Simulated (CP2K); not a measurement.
Consider maleimide at its PBE geometry (Å).

```xyz
10

O     2.4157   -0.3581    0.1300
C     1.2071   -0.1874    0.0644
N     0.5442    1.0459    0.1294
C    -0.8442    0.8840    0.0209
O    -1.6755    1.7791    0.0412
C    -1.0653   -0.5945   -0.1226
C     0.1235   -1.2167   -0.0981
H     1.0105    1.9408    0.2374
H    -2.0613   -1.0160   -0.2260
H     0.3454   -2.2771   -0.1766
```

Method: CP2K XAS_TDP, all-electron GAPW, PBEh(45%), aug-cc-pVDZ, TDA, no relativity.

Question: Where do the O K-edge lines lie, and how strong are they?

Leading lines: O1 526.37 eV. The leading line of an atom is its first one with 35 % of the strongest within 2.5 eV of its lowest line over the strength cut. 

The first six lines of each atom with a strength over 0.0015:

```
                     atom  energy (eV)  states  strength, one atom
O1 (bonded to C), 2 alike       526.37       1              0.0363
                                531.69       1              0.0053
                                532.40       1              0.0022
                                533.13       1              0.0024
                                533.17       1              0.0019
                                533.54       1              0.0019
```

Lines are vertical, at one geometry, with no vibrational structure. Without a correction of the core level, line positions, and the gaps between valence and Rydberg lines, follow the share of exact exchange. At this level such K lines come out 3 to 6 eV under measured ones. These values hold no scalar relativity, about 0.4 eV for O 1s. Rydberg lines, and the discretised continuum above threshold, depend on the basis and the box.

Cost of the run (CP2K, core-level spectrum, PBEh(45%), all-electron, C4H3NO2, 10 atoms, basis aug-cc-pVDZ): 61 s of wall time on 2 threads of Arm Neoverse V2, shared host.

[Banner, clock and machine lines of the logs are left out without a mark of their own.]

[Logs are printed without paths, hosts, clocks, repeated set-up lines and the standing remarks that a program may print on its own settings, such as how far it seeks lower states.]

[Hosts, paths, dates, database ids (printed as entryN), source tags and the programs' standing remarks are cut or masked in the printed files.]
